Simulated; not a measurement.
# Settings and their price: generalised stacking fault on (110) of a KCl-RbCl solid solution (80 atoms)

The cell holds 80 atoms: 13 Rb, 40 Cl and 27 K. Cell: a = 7.339 Å, b = 10.379 Å, c = 26.137 Å, α = 90.0°, β = 85.3°, γ = 90.0°. It derives from KCl and RbCl. CsCl-type KCl lattice (a = 3.6697 Å, the value set for the mixture), cell with z along [110], 2 x 2 x 5 periods; the third cell vector is tilted by 0.583 of [001] and lengthened by 0.1 Å, so the cell holds one fault; displaced by a Gaussian of 0.01 Å; 13 of 40 K sites given to Rb at random (lattice constant by Vegard's rule between KCl and RbCl).

Geometry: as built.

Reference run: Kohn-Sham DFT, PBE, PAW (set soft_2), plane waves, cutoff 420 eV, k-mesh 2×1×1, gaussian smearing of 0.05 eV.

| Quantity | Value |
| --- | --- |
| r.m.s. force component | 0.2531 eV/Å |
| pressure | 5.433 GPa |
| gap (highest filled to lowest empty level) | 5.515 eV |
| SCF cycles | 7 |
| time | 3.9 min on 4 threads of Arm Neoverse N1, shared host |

**Question.** The same geometry is run again with each of these changes. How far do the results move, and how long does each run take?
- Γ point alone
- support functions medium
- dispersion D3(BJ)

Differences are against the plane-wave reference (Kohn-Sham DFT, PBE, PAW (set soft_2), plane waves), whose r.m.s. force component is 0.253 eV/Å. Energies are set beside the reference only for runs with its functional, potentials and electron count. Times are for 4 threads of Arm Neoverse N1, shared host. The reference's time includes the DOS, ELF and grids, which some other runs skip.

| run | Δ force, r.m.s. (meV/Å) | share of r.m.s. force (%) | Δ energy (meV/atom) | Δ pressure (GPa) | Δ gap (eV) | cycles | time | host memory (GiB) |
| --- | --- | --- | --- | --- | --- | --- | --- | --- |
| reference | - | - | - | - | - | 7 | 3.9 min | 6.6 |
| Γ point alone | 7.36 | 2.91 | 41.9 | 0.584 | -0.029 | 7 | 2.1 min | 2.3 |
| support functions medium | 0.284 | 0.112 | -0.214 | 0.0097 | 0 | 17 | 8.8 min | 2.4 |
| dispersion D3(BJ) | 1.52 | 0.599 | - | -1.61 | 0 | 7 | 3.2 min | 6.6 |

The change to dispersion D3(BJ) moves the forces by 1.5 meV/Å r.m.s. (0.60 %). Among numerical settings the force difference runs from 0.28 meV/Å (support functions medium) to 7.4 meV/Å (Γ point alone). At 80 atoms the run with support functions medium takes roughly 2.3 times the time of plane waves (whose run also made extra analyses, so the like-for-like ratio is larger), in 17 SCF cycles against 7. Differences between support functions and plane waves include what basis error the plane-wave run still has. 

[Hosts, paths, dates, database ids (printed as entryN), source tags and the programs' standing remarks are cut or masked in the printed files.]
